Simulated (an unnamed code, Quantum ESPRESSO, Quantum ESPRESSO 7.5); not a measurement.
# The work function of Al(100), 5 layers, one monolayer of Ni on bridge sites, level by level

How much energy does it take to lift an electron out of Al(100), 5 layers, one monolayer of Ni on bridge sites, and how far do the settings matter?

Calculated with Quantum ESPRESSO 7.5; plane-wave DFT, PBE, GBRV ultrasoft pseudopotentials (geometry and cross-check by the unnamed code with PAW datasets; geometry under PBE).

## Step 1: Starting point

The cell holds 6 atoms: 5 Al and 1 Ni. Its edges and angles: a = 2.864 Å, b = 2.864 Å, c = 27.100 Å, α = 90.0°, β = 90.0°, γ = 90.0°. It derives from Al. Vacuum lies along c.

This run has no spin polarisation, although Ni can carry a moment. A spin-polarised state was not tried and may lie lower.

## Step 2: Geometry from the unnamed code

The geometry comes first, from a plane-wave PAW code, so that the later runs on this slab share one structure.

File input.yaml:

```yaml
crystal:
  lattice:
    - [2.8637824638, 0.0, 0.0]
    - [0.0, 2.8637824638, 0.0]
    - [0.0, 0.0, 27.1]
  atoms:
    - { symbol: Al, position: [0.0, 0.0, 0.3062730627] }
    - { symbol: Al, position: [0.5, 0.5, 0.38099631] }
    - { symbol: Al, position: [0.0, 0.0, 0.4557195572] }
    - { symbol: Al, position: [0.5, 0.5, 0.5304428044] }
    - { symbol: Al, position: [0.0, 0.0, 0.6051660517] }
    - { symbol: Ni, position: [0.5, 0.0, 0.678524389] }
kpoints:
  mp_grid: { grid: [8, 8, 1] }
hamiltonian:
  xc: pbe
scf:
  occupations: { method: fermi_dirac, width: 0.1 }
  convergence: { dr2_threshold: 1.0e-08 }
efield:
  axis: 3
  dipole_correction: true
  ramp_position: 0.97
  ramp_width: 0.04
relax:
  f_tol: 0.01
  constraints: [{ sites: [0, 1, 2] }]
output:
  write_potential: true
  write_density: true
  volumetric_format: npy
```

Run with:

```bash
$ dft run input.yaml --threads 4 --pin off --max-ram 8192MiB --backend cpu --events-out ev --progress --plain --runs-dir out
```

Numbers of over 12 decimals in the logs are rounded to 6 here.

The log of the run:

```text
Engine: dft, aarch64-unknown-linux-gnu
Pseudopotentials: kind: paw
Pseudopotential: Al, paw, valence charge 3, recommended cutoff 420 eV (normal), Al.paw
Pseudopotential: Ni, paw, valence charge 18, recommended cutoff 420 eV (normal), Ni.paw
Functional definition: PBE
  parameter kappa = 0.804
  parameter beta = 0.066725
  exchange = pbe_x(kappa = kappa, mu = beta*pi^2/3)
  correlation = pbe_c(beta = beta)
Crystal: 6 atoms, lattice volume = 222.254 Å³
Basis set: ecut = 420 eV, 4343 PW (Γ), exchange–correlation on 40×40×384 points (8 copies of the dense FFT grid, shifted against one another)
Bands: 23, of which v1, the nominal top of the filled ones, is band 17 counted from 1 (16 counted from 0)
Symmetry: 4 space group operations
Space group: Pmm2 (ITA 25), of the structure as read, at distance tolerance 6.1e-5 Å
k-points: 25 of 64
Non-local potential: Al, projectors of the file, l = 0: 2, l = 1: 2, l = 2: 1
Non-local potential: Ni, projectors of the file, l = 0: 3, l = 1: 2, l = 2: 3, l = 3: 1
PAW form: soft (Blöchl's): semilocal exchange-correlation on the pseudo side does not see the compensation charge
PAW one-centre angular grid: Al, 110 points (default); XC on 64 Gauss nodes
PAW one-centre angular grid: Ni, 590 points (default); XC on 64 Gauss nodes
Initial density: superposition of atomic densities (neutral atoms: chi_scale 0, normalization atom), corrected by the library's trained network
Initial wavefunctions: pseudopotential atomic-orbital guess
Functional: x = pbe(κ = 0.804, μ = 0.219515), c = pbe(β = 0.066725)
SCF iter   1: F=—  HF=-8525.583109 eV  |F-HF|=—  |Δ(HF+E_count)|=         —  Δρ=6.24e-3  dr2=6.50e-1  ethr=1.77e-3  p=-0.019 e·Å  D=-1.54e-2 V/Å  ΔV_dip=0.42 eV  dr2_dipole=3.35e-1  V_vac-E_F(+/−)=4.46/4.04 eV  ⟨swp⟩=9.4  Hψ=3597  notcnv=0
efield: sawtooth ramp at fractional position 0.9700 (set: `efield.ramp_position`, or a place that a band, a saddle search or an elastic batch's reference lends), width 0.0400; the density the first Hamiltonian is built on has a dipole p = -0.019 e·Å; the dipole correction subtracts the counter field D = -1.54e-2 V/Å, which shifts the + side's vacuum level by +0.42 eV against the − side's; the planar-averaged density in the ramp window peaks in size at 1.2e-5 e/Å³
preconditioner: auto → LDOS  [metal: Δε(μ)=0.079 eV  Ē_g=5.310 eV  σ=0.100 eV  W_gap=0.19  n_scr=16 (ndim 8)  ℏωp=12.5 eV  f_vac=0.478  D(μ)=3.59/eV (n_scr^D=14)  β→1.0]
SCF iter   2: F=—  HF=-8525.566937 eV  |F-HF|=—  |Δ(HF+E_count)|=   1.62e-2  Δρ=2.21e-3  dr2=3.27e-2  ethr=1.77e-3  p=-0.006 e·Å  D=-4.68e-3 V/Å  ΔV_dip=0.13 eV  dr2_dipole=3.33e-3  V_vac-E_F(+/−)=4.47/4.34 eV  ⟨swp⟩=2.0  Hψ=846  notcnv=0  defer=4
SCF iter   3: F=—  HF=-8525.570742 eV  |F-HF|=—  |Δ(HF+E_count)|=   3.81e-3  Δρ=2.20e-3  dr2=1.88e-2  ethr=9.90e-5  p=-0.005 e·Å  D=-4.44e-3 V/Å  ΔV_dip=0.12 eV  dr2_dipole=5.44e-3  V_vac-E_F(+/−)=4.44/4.32 eV  ⟨swp⟩=2.8  Hψ=979  notcnv=0  defer=4
SCF iter   4: F=—  HF=-8525.570332 eV  |F-HF|=—  |Δ(HF+E_count)|=   4.11e-4  Δρ=6.11e-4  dr2=1.22e-3  ethr=5.69e-5  p=-0.006 e·Å  D=-4.88e-3 V/Å  ΔV_dip=0.13 eV  dr2_dipole=4.06e-5  V_vac-E_F(+/−)=4.46/4.33 eV  ⟨swp⟩=1.0  Hψ=589  notcnv=0  defer=4
SCF iter   5: F=—  HF=-8525.570465 eV  |F-HF|=—  |Δ(HF+E_count)|=   1.33e-4  Δρ=1.17e-4  dr2=2.78e-5  ethr=3.70e-6  p=-0.006 e·Å  D=-4.78e-3 V/Å  ΔV_dip=0.13 eV  dr2_dipole=9.00e-8  V_vac-E_F(+/−)=4.46/4.33 eV  ⟨swp⟩=1.7  Hψ=671  notcnv=0  defer=4
SCF iter   6: F=—  HF=-8525.570912 eV  |F-HF|=—  |Δ(HF+E_count)|=   4.46e-4  Δρ=8.79e-5  dr2=2.11e-5  ethr=8.41e-8  p=-0.006 e·Å  D=-4.89e-3 V/Å  ΔV_dip=0.13 eV  dr2_dipole=2.06e-6  V_vac-E_F(+/−)=4.46/4.33 eV  ⟨swp⟩=2.9  Hψ=1210  notcnv=0  defer=4
SCF iter   7: F=—  HF=-8525.570927 eV  |F-HF|=—  |Δ(HF+E_count)|=   1.53e-5  Δρ=3.99e-5  dr2=6.60e-6  ethr=6.40e-8  p=-0.006 e·Å  D=-5.04e-3 V/Å  ΔV_dip=0.14 eV  dr2_dipole=2.80e-6  V_vac-E_F(+/−)=4.47/4.33 eV  ⟨swp⟩=1.8  Hψ=654  notcnv=0  defer=4
SCF iter   8: F=—  HF=-8525.570926 eV  |F-HF|=—  |Δ(HF+E_count)|=   3.83e-7  Δρ=4.28e-5  dr2=6.03e-6  ethr=2.00e-8  p=-0.006 e·Å  D=-5.11e-3 V/Å  ΔV_dip=0.14 eV  dr2_dipole=1.93e-6  V_vac-E_F(+/−)=4.47/4.33 eV  ⟨swp⟩=1.1  Hψ=605  notcnv=0  defer=4
SCF iter   9: F=—  HF=-8525.570926 eV  |F-HF|=—  |Δ(HF+E_count)|=   3.66e-9  Δρ=1.13e-5  dr2=2.11e-7  ethr=1.83e-8  p=-0.006 e·Å  D=-5.15e-3 V/Å  ΔV_dip=0.14 eV  dr2_dipole=2.07e-8  V_vac-E_F(+/−)=4.47/4.33 eV  ⟨swp⟩=1.1  Hψ=573  notcnv=0  defer=4
SCF iter  10: F=—  HF=-8525.570926 eV  |F-HF|=—  |Δ(HF+E_count)|=   1.26e-7  Δρ=4.30e-6  dr2=4.16e-8  ethr=6.39e-10  p=-0.006 e·Å  D=-5.14e-3 V/Å  ΔV_dip=0.14 eV  dr2_dipole=5.86e-9  V_vac-E_F(+/−)=4.47/4.33 eV  ⟨swp⟩=2.0  Hψ=780  notcnv=0  defer=4
SCF iter  11: F=-8525.570926 eV  HF=-8525.570926 eV  |F-HF|=2.65e-8  |Δ(HF+E_count)|=   1.01e-7  Δρ=1.25e-6  dr2=2.40e-9  ethr=3.03e-11  p=-0.006 e·Å  D=-5.15e-3 V/Å  ΔV_dip=0.14 eV  dr2_dipole=5.37e-11  V_vac-E_F(+/−)=4.47/4.33 eV  ⟨swp⟩=8.7  Hψ=3525  notcnv=0
SCF 1 converged in 11 iterations: F = -8525.570926 eV  dr2 = 2.40e-9
  greatest PAW one-centre occupation: 1.001 electrons in one spin orbital (limit 2), on the Ni atom at site 5 (counted from 0), in its partial waves of l = 1
relax step   1: F+E_penalty+E_count = -8525.57092649 eV  Δ(F+E_penalty+E_count) = +0.000e0 eV  max|allowed force component| = 8.222e-1 eV/Å  Δτ_max = 0.0000 Å  (11 SCF iters, accepted)
Initial density: handed on by an earlier stage of this run
Initial wavefunctions: those handed on with the density
iter 1 solved again at ethr=5.26e-4 eV; its pass at ethr=3.10e-3 eV (dr2=1.74e-1 eV) is discarded
SCF iter   1: F=—  HF=-8525.646956 eV  |F-HF|=—  |Δ(HF+E_count)|=         —  Δρ=5.94e-3  dr2=1.73e-1  ethr=5.26e-4  p=-0.006 e·Å  D=-5.14e-3 V/Å  ΔV_dip=0.14 eV  dr2_dipole=2.30e-2  V_vac-E_F(+/−)=4.47/4.33 eV  ⟨swp⟩=1.1  Hψ=2459  notcnv=0  defer=3
efield: sawtooth ramp at fractional position 0.9700 (set: `efield.ramp_position`, or a place that a band, a saddle search or an elastic batch's reference lends), width 0.0400; the density the first Hamiltonian is built on has a dipole p = -0.006 e·Å; the dipole correction subtracts the counter field D = -5.14e-3 V/Å, which shifts the + side's vacuum level by +0.14 eV against the − side's; the planar-averaged density in the ramp window peaks in size at 7.8e-6 e/Å³
preconditioner: auto → LDOS  [metal: Δε(μ)=0.025 eV  Ē_g=5.386 eV  σ=0.100 eV  W_gap=0.06  n_scr=16 (ndim 8)  ℏωp=12.5 eV  f_vac=0.480  D(μ)=3.17/eV (n_scr^D=12)  β→1.0]
[...]
SCF iter   6: F=—  HF=-8525.640264 eV  |F-HF|=—  |Δ(HF+E_count)|=   4.06e-5  Δρ=2.71e-4  dr2=1.25e-4  ethr=5.73e-7  p=-0.000 e·Å  D=-3.48e-4 V/Å  ΔV_dip=0.01 eV  dr2_dipole=1.14e-5  V_vac-E_F(+/−)=4.34/4.33 eV  ⟨swp⟩=2.1  Hψ=817  notcnv=0  defer=3
SCF iter   7: F=—  HF=-8525.640259 eV  |F-HF|=—  |Δ(HF+E_count)|=   5.73e-6  Δρ=1.10e-4  dr2=1.79e-5  ethr=3.79e-7  p=-0.000 e·Å  D=-4.04e-4 V/Å  ΔV_dip=0.01 eV  dr2_dipole=2.41e-7  V_vac-E_F(+/−)=4.34/4.33 eV  ⟨swp⟩=1.1  Hψ=581  notcnv=0  defer=3
SCF iter   8: F=—  HF=-8525.640551 eV  |F-HF|=—  |Δ(HF+E_count)|=   2.92e-4  Δρ=3.11e-5  dr2=3.97e-6  ethr=5.43e-8  p=-0.001 e·Å  D=-4.53e-4 V/Å  ΔV_dip=0.01 eV  dr2_dipole=1.18e-6  V_vac-E_F(+/−)=4.34/4.33 eV  ⟨swp⟩=2.1  Hψ=778  notcnv=0  defer=3
SCF iter   9: F=—  HF=-8525.640553 eV  |F-HF|=—  |Δ(HF+E_count)|=   2.20e-6  Δρ=2.00e-5  dr2=1.17e-6  ethr=1.20e-8  p=-0.001 e·Å  D=-4.59e-4 V/Å  ΔV_dip=0.01 eV  dr2_dipole=3.10e-7  V_vac-E_F(+/−)=4.34/4.33 eV  ⟨swp⟩=1.2  Hψ=604  notcnv=0  defer=3
SCF iter  10: F=—  HF=-8525.640553 eV  |F-HF|=—  |Δ(HF+E_count)|=   4.61e-8  Δρ=5.38e-6  dr2=4.90e-8  ethr=3.54e-9  p=-0.001 e·Å  D=-4.59e-4 V/Å  ΔV_dip=0.01 eV  dr2_dipole=5.43e-9  V_vac-E_F(+/−)=4.34/4.33 eV  ⟨swp⟩=1.4  Hψ=625  notcnv=0  defer=3
SCF iter  11: F=-8525.640553 eV  HF=-8525.640553 eV  |F-HF|=3.59e-9  |Δ(HF+E_count)|=   1.06e-8  Δρ=1.29e-6  dr2=3.96e-9  ethr=3.03e-11  p=-0.001 e·Å  D=-4.59e-4 V/Å  ΔV_dip=0.01 eV  dr2_dipole=6.82e-10  V_vac-E_F(+/−)=4.34/4.33 eV  ⟨swp⟩=9.6  Hψ=3805  notcnv=0
SCF 3 converged in 11 iterations: F = -8525.640553 eV  dr2 = 3.96e-9
relax step   3: F+E_penalty+E_count = -8525.64055299 eV  Δ(F+E_penalty+E_count) = -1.792e-2 eV  max|allowed force component| = 1.032e-1 eV/Å  Δτ_max = 0.0685 Å  (11 SCF iters, accepted)
SCF iter   1: F=—  HF=-8525.641455 eV  |F-HF|=—  |Δ(HF+E_count)|=         —  Δρ=8.94e-4  dr2=3.63e-3  ethr=1.03e-4  p=-0.001 e·Å  D=-4.58e-4 V/Å  ΔV_dip=0.01 eV  dr2_dipole=6.50e-4  V_vac-E_F(+/−)=4.35/4.34 eV  ⟨swp⟩=2.2  Hψ=1332  notcnv=0  defer=4
efield: sawtooth ramp at fractional position 0.9700 (set: `efield.ramp_position`, or a place that a band, a saddle search or an elastic batch's reference lends), width 0.0400; the density the first Hamiltonian is built on has a dipole p = -0.001 e·Å; the dipole correction subtracts the counter field D = -4.58e-4 V/Å, which shifts the + side's vacuum level by +0.01 eV against the − side's; the planar-averaged density in the ramp window peaks in size at 4.8e-6 e/Å³
preconditioner: auto → LDOS  [metal: Δε(μ)=0.044 eV  Ē_g=5.428 eV  σ=0.100 eV  W_gap=0.11  n_scr=16 (ndim 8)  ℏωp=12.5 eV  f_vac=0.481  D(μ)=2.98/eV (n_scr^D=12)  β→1.0]
SCF iter   2: F=—  HF=-8525.641702 eV  |F-HF|=—  |Δ(HF+E_count)|=   2.47e-4  Δρ=1.17e-3  dr2=5.23e-3  ethr=1.10e-5  p=-0.002 e·Å  D=-1.30e-3 V/Å  ΔV_dip=0.04 eV  dr2_dipole=2.39e-10  V_vac-E_F(+/−)=4.37/4.33 eV  ⟨swp⟩=2.5  Hψ=1244  notcnv=0  defer=4
SCF iter   3: F=—  HF=-8525.640938 eV  |F-HF|=—  |Δ(HF+E_count)|=   7.64e-4  Δρ=2.26e-4  dr2=3.26e-4  ethr=1.10e-5  p=-0.001 e·Å  D=-9.83e-4 V/Å  ΔV_dip=0.03 eV  dr2_dipole=4.29e-5  V_vac-E_F(+/−)=4.36/4.33 eV  ⟨swp⟩=2.1  Hψ=743  notcnv=0  defer=4
SCF iter   4: F=—  HF=-8525.640924 eV  |F-HF|=—  |Δ(HF+E_count)|=   1.36e-5  Δρ=1.51e-4  dr2=3.61e-5  ethr=9.87e-7  p=-0.001 e·Å  D=-7.77e-4 V/Å  ΔV_dip=0.02 eV  dr2_dipole=8.88e-7  V_vac-E_F(+/−)=4.35/4.33 eV  ⟨swp⟩=2.2  Hψ=861  notcnv=0  defer=4
SCF iter   5: F=—  HF=-8525.641222 eV  |F-HF|=—  |Δ(HF+E_count)|=   2.98e-4  Δρ=3.53e-5  dr2=4.43e-6  ethr=1.09e-7  p=-0.001 e·Å  D=-8.02e-4 V/Å  ΔV_dip=0.02 eV  dr2_dipole=8.97e-7  V_vac-E_F(+/−)=4.35/4.33 eV  ⟨swp⟩=2.1  Hψ=761  notcnv=0  defer=4
SCF iter   6: F=—  HF=-8525.641227 eV  |F-HF|=—  |Δ(HF+E_count)|=   5.07e-6  Δρ=2.81e-5  dr2=1.94e-6  ethr=1.34e-8  p=-0.001 e·Å  D=-7.80e-4 V/Å  ΔV_dip=0.02 eV  dr2_dipole=3.20e-7  V_vac-E_F(+/−)=4.35/4.33 eV  ⟨swp⟩=1.8  Hψ=738  notcnv=0  defer=4
SCF iter   7: F=-8525.641227 eV  HF=-8525.641227 eV  |F-HF|=1.52e-7  |Δ(HF+E_count)|=   1.83e-7  Δρ=2.00e-6  dr2=5.18e-9  ethr=3.03e-11  p=-0.001 e·Å  D=-7.71e-4 V/Å  ΔV_dip=0.02 eV  dr2_dipole=3.58e-10  V_vac-E_F(+/−)=4.35/4.33 eV  ⟨swp⟩=9.6  Hψ=4438  notcnv=0
SCF 4 converged in 7 iterations: F = -8525.641227 eV  dr2 = 5.18e-9
relax step   4: F+E_penalty+E_count = -8525.64122723 eV  Δ(F+E_penalty+E_count) = -6.742e-4 eV  max|allowed force component| = 9.359e-3 eV/Å  Δτ_max = 0.0109 Å  (7 SCF iters, accepted)
NSCF: frozen V_eff on 25 k-points
the band table was solved once a step of the walk had ended and its energy, with any forces and stress, was formed, with the checks that follow a solve (3740 applications of the Hamiltonian). They found nothing against the state; the energy, forces and stress were not computed again (output.eigenvalues in the input reference)
WARN: The input density's exchange-correlation potential varies sharply where the density is thin. Do not read a vacuum level from v_tot or v_xc, or from such a field of the output density. On a cell that repeats whose density bears no net charge and no dipole along the vacuum's axis use v_es (v_loc + v_h of the components); under efield.dipole_correction with no amplitude use v_es + v_field, which holds any external [...]
SCF converged after 7 iterations
Free energy (F): -8525.641227 eV
Harris-Foulkes:  -8525.641227 eV  (|F-HF|=1.52e-7)
Internal energy: -8525.538939 eV  (E = F + TS)
E sigma→0 (E₀):  -8525.590083 eV
Entropy (-TS):   -0.102288 eV (-17.048 meV/atom)
Fermi energy:    1.328576 eV
Dipole field:    D = -0.000747 V/Å  (p = -0.000918 e·Å, saw-weighted, corrected)
Work function:   Φ+ = 4.3515 eV   Φ− = 4.3312 eV
Levels:          The Fermi level and band energies are counted from a zero that moves with the ramp; work functions are not
--- Per-component energies (eV) ---
  E_band       = -613.945377
  E_kinetic    = 393.556649
  E_local      = -24621.886656  (includes V_loc(G=0)·N_el)
  E_nonlocal   = 696.730584
  E_hartree    = 11862.385464
  E_xc         = -278.779615
  E_vxc        = -247.696312  (∫ρ·V_xc dr)
  E_paw        = -3974.895810  (= ΣΔE_a)
  E_vpaw       = -559.475622  (= ΣTr[D̂ρ^β])
  E_aug_tail   = 0.000487  (compensation charges beyond the density's cutoff)
  E_efield     = 0.000000  (sawtooth field / dipole correction)
  E_vefield    = 0.056484  (∫n·V_field dr)
  E_ewald      = 7397.349958
  E_smearing   = -0.102288  (= −TS)
  E_closure    = 0.000000  (closes the sum)
  Σ components = -8525.641227   (vs F -8525.641227, Δ=0.00e0)
--- Forces (eV/Å), atoms counted from 1 ---
  atom   1  Al     0.00000000     0.00000000    -0.13117482
  atom   2  Al     0.00000000     0.00000000     0.20577565
  atom   3  Al     0.00000000     0.00000000    -0.06953047
  atom   4  Al     0.00000000     0.00000000    -0.00935871
  atom   5  Al     0.00000000     0.00000000     0.00286253
  atom   6  Ni     0.00000000     0.00000000     0.00139838
  max |Σ_I F_I| component: 2.74e-5 eV/Å
--- Band table (eV; the first three rows and the last of 25) ---
  k-point 0: bands = [... 13 lower, 0.6677, 0.9551, 1.0907, 2.7634, 4.7814, 5.6089, 5.8273, 6.9008, ... 2 higher]
  k-point 1: bands = [... 13 lower, 0.4161, 1.0269, 1.3101, 3.0069, 3.7766, 4.4855, 5.1014, 5.8897, ... 2 higher]
  k-point 2: bands = [... 13 lower, 0.4449, 0.4486, 0.8782, 1.3251, 2.0821, 2.7074, 3.9301, 4.5422, ... 2 higher]
  k-point 24: bands = [... 13 lower, 0.2166, 0.8768, 1.1259, 1.2826, 1.3278, 1.3704, 2.3267, 2.6477, ... 2 higher]
--- Relaxed structure (4 steps of the walk, 4 accepted, 0 SCFs on fresh bases) ---
  F+E_penalty+E_count = -8525.64122723 eV   max|allowed force component| = 9.359e-3 eV/Å
  atoms:
    - { symbol: Al, position: [0.0, 0.0, 0.3062730627] }
    - { symbol: Al, position: [0.5, 0.5, 0.380996] }
    - { symbol: Al, position: [0.0, 0.0, 0.455720] }
    - { symbol: Al, position: [0.5, 0.5, 0.530895] }
    - { symbol: Al, position: [0.0, 0.0, 0.605843] }
    - { symbol: Ni, position: [0.5, 0.0, 0.673384] }
```

Run time: 11 s. Hardware: 4 threads of Arm Neoverse V2, shared host; peak memory 0.51 GiB; 42 s of CPU time.

Step by step:

```
step  energy less that of the first step (eV)  largest force component (eV/Å)
   1                                   0.0000                          0.8222
   2                                  -0.0517                          0.4827
   3                                  -0.0696                          0.1032
   4                                  -0.0703                          0.0094
```

Forces are held to the 4 operations that the run works with; a distortion that breaks them can't arise in this run.

The atoms that moved most (Å):

```
atom     dx     dy      dz  length
 Ni6  0.000  0.000  -0.139   0.139
 Al5  0.000  0.000   0.018   0.018
 Al4  0.000  0.000   0.012   0.012
```

Final coordinates:

```xyz
6
Lattice="2.8638 0.0000 0.0000 0.0000 2.8638 0.0000 0.0000 0.0000 27.1000" Properties=species:S:1:pos:R:3
Al    0.0000    0.0000    8.3000
Al    1.4319    1.4319   10.3250
Al    0.0000    0.0000   12.3500
Al    1.4319    1.4319   14.3873
Al    0.0000    0.0000   16.4183
Ni    1.4319    0.0000   18.2487
```

The relaxation lowers the energy by 12 meV an atom. Held were the atoms numbered 1, 2 and 3; the forces quoted are those on the free ones.

Numbers from this step:

| Item | Value |
| --- | --- |
| free energy | -8525.6412 eV |
| energy at zero smearing | -8525.5901 eV |
| smearing term TS | 0.1023 eV |
| Fermi energy | 1.329 eV |
| symmetry operations | 4 |
| work function of the upper face | 4.351 eV |
| work function of the lower face | 4.331 eV |
| dipole along the normal | -9.18e-4 e·Å |

(Part 1 of 6 ends here.)

[Logs are printed without paths, hosts, clocks, repeated set-up lines and the standing remarks that a program may print on its own settings, such as how far it seeks lower states.]

[Hosts, paths, dates, database ids (printed as entryN), source tags and the programs' standing remarks are cut or masked in the printed files.]

[Maps of the electrostatic potential energy from the unnamed code leave out the sawtooth potential of an applied field or a dipole correction, so their vacuum need not be flat; planar profiles and work functions include it.]
